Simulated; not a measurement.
# SrBe3 (built on the sites of a database entry of Ca3Pb), mode at q = (-0.5, -0.5, -0.5) of 357.2i cm⁻¹, pattern of space group no. 225: energy from the parent against largest atomic shift, fitted and tested on a withheld row

System: SrBe3 (built on the sites of a database entry of Ca3Pb), mode at q = (-0.5, -0.5, -0.5) of 357.2i cm⁻¹, pattern of space group no. 225, 6 Be and 2 Sr in the cell. Cell as run: a = 5.924, b = 5.924, c = 5.924 Å, angles 90.0, 60.0, 60.0°, 8 atoms. From the study “What SrBe3 (built on the sites of a database entry of Ca3Pb) distorts into”.

Method: DFT PBEsol, scalar-relativistic, plane waves, norm-conserving pseudopotentials. Settings shared by all rows: cutoff 1197.3 eV, Methfessel-Paxton occupations, smearing width 0.15 eV. Each path keeps the symmetry of its pattern, so a lower phase may lie along a pattern not tried. The q mesh stands for a supercell only 8.4 Å across, so branches between the solved wavevectors are rough. A phonon run warned that its eigensolver left some bands unconverged in a pass. The starting cell was built on a prototype and not taken from a measurement, so the phase need not exist.

Computed values, one withheld:

```csv
largest atomic shift (Å),energy from the parent (meV/atom)
0,0.0
0.04,-3.1
0.08,?
0.14,-33.7
0.22,-76.7
0.32,-143.8
0.45,-231.1
0.6,-273.4
```

What energy from the parent should the row at largest atomic shift = 0.08 Å hold? Fit a suitable law to the other rows.

**Law.** Measured from the parent, where it is zero, the energy is expanded in even powers of the amplitude, as for a mode whose two signs are alike. In symbols, E = c2 u² + c4 u⁴ + c6 u⁶, with energy from the parent in meV/atom.

**Fit.** Least squares on 6 rows gives c2 = -1722.22, c4 = 3138.99 and c6 = -1291.4.

```csv
largest atomic shift (Å),computed,fit,computed − fit
0.04,-3.1,-2.75,-0.35
0.14,-33.7,-32.56,-1.14
0.22,-76.7,-76.15,-0.55
0.32,-143.8,-144.83,1.03
0.45,-231.1,-230.75,-0.35
0.6,-273.4,-273.44,0.04
```

The quadratic term is negative, so the parent is unstable along this mode; the fit's minimum lies at u = 0.591 Å, 274 meV/atom down.

**Prediction.** At largest atomic shift = 0.08 Å the law predicts -10.89 meV/atom. The computed value is -11.8 meV/atom, 0.91 below the prediction. The row lies between fitted rows, so this is an interpolation. The miss is 1.3 times the rms residual of the fit, 0.70.

Wall times in the study that this comes from, which may hold more runs than are used here (PBEsol, SrBe3, cutoff 1197.3 eV), all on 4 threads of Arm Neoverse V2, shared host:

| run | atoms | k-mesh | q-mesh | runs | wall time |
| --- | --- | --- | --- | --- | --- |
| SCF | 4 | 4×4×4 | – | 1 | 0.58 s |
| cell relaxation | 4 | 10×10×10 | – | 2 | 11 to 17 s each |
| DFPT phonons | 4 | 10×10×10 | – | 1 | 66 s |
| DFPT phonons | 4 | 10×10×10 | 2×2×2 | 1 | 4.4 min |
| SCF | 8 | 8×6×6 | – | 9 | 4.9 to 14 s each |
| cell relaxation | 8 | 8×6×6 | – | 1 | 3.5 min |
| cell relaxation | 8 | 6×6×6 | – | 1 | 43 s |
| DFPT phonons | 8 | 6×6×6 | – | 1 | 4.2 min |
| SCF | 8 | 8×8×8 | – | 8 | 5.9 to 6.8 s each |

[Logs are printed without paths, hosts, clocks, repeated set-up lines and the standing remarks that a program may print on its own settings, such as how far it seeks lower states.]

[Hosts, paths, dates, database ids (printed as entryN), source tags and the programs' standing remarks are cut or masked in the printed files.]
